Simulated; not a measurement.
## 60-degree dislocation dipole in a C-Si solid solution (shuffle set) (120 atoms): a reference run and its variants

The cell holds 120 atoms: 104 C and 16 Si. Cell: a = 23.330 Å, b = 13.266 Å, c = 2.694 Å, α = 92.9°, β = 90.0°, γ = 85.0°. It derives from C and Si. Diamond-structure C lattice (a = 3.8098 Å, the value set for the mixture), x, y, z along [11-2], [111], [1-10], 5 x 2 x 1 period; two opposite 60-degree dislocations along z, half a cell apart on one glide plane, laid by the isotropic elastic field summed over images, cell tilted by half the Burgers vector; 16 of 120 C sites given to Si at random (lattice constant by Vegard's rule between C and Si); minimised with a classical potential.

Geometry: as built.

Reference run: Kohn-Sham DFT, PBE, PAW (set soft_2), plane waves, cutoff 420 eV, k-mesh 1×1×6, gaussian smearing of 0.05 eV.

| Item | Value |
| --- | --- |
| r.m.s. force component | 1.058 eV/Å |
| pressure | 3.449 GPa |
| spacing of highest filled and lowest empty level | 0.1094 eV |
| SCF cycles | 13 |
| time | 2.1 min on 4 threads of Arm Neoverse V2, shared host |

Q: Estimate how much each variant changes the results, and its time and memory.
- k-mesh 2×2×7
- cutoff 350 eV
- Γ point alone
- rPW86 exchange with PBE correlation+rVV10

Differences are against the plane-wave reference (Kohn-Sham DFT, PBE, PAW (set soft_2), plane waves), whose r.m.s. force component is 1.06 eV/Å. Energies are set beside the reference only for runs with its functional, potentials and electron count. The program adds a Pulay correction for the finite basis to its stress, so pressure follows the cutoff otherwise than in a code without one. Times are for 4 threads of Arm Neoverse V2, shared host. The reference's time includes ELF and grids, which some other runs skip.

| run | Δ force, r.m.s. (meV/Å) | share of r.m.s. force (%) | Δ energy (meV/atom) | Δ pressure (GPa) | cycles | time | host memory (GiB) |
| --- | --- | --- | --- | --- | --- | --- | --- |
| reference | - | - | - | - | 13 | 2.1 min | 4.3 |
| k-mesh 2×2×7 | 49.9 | 4.72 | -0.180 | -0.0105 | 19 | 12 min | 6.3 |
| cutoff 350 eV | 12.2 | 1.15 | 26.2 | -0.420 | 13 | 1.7 min | 3.5 |
| Γ point alone | 1003 | 94.8 | 2064 | 34.5 | 21 | 21 s | 1.5 |
| rPW86 exchange with PBE correlation+rVV10 | 99.5 | 9.40 | - | 4.00 | 12 | 2.1 min | 4.6 |

The change to rPW86 exchange with PBE correlation+rVV10 moves the forces by 99 meV/Å r.m.s. (9.4 %). Among numerical settings the force difference runs from 12 meV/Å (cutoff 350 eV) to 1003 meV/Å (Γ point alone). The tighter setting k-mesh 2×2×7 moves forces by 4.7 %, so the reference isn't converged in that respect. The cell is under 6 Å thick along one periodic direction, so every atom has periodic images of itself close by, which move with it and show among its neighbours and in g(r).

[Hosts, paths, dates, database ids (printed as entryN), source tags and the programs' standing remarks are cut or masked in the printed files.]
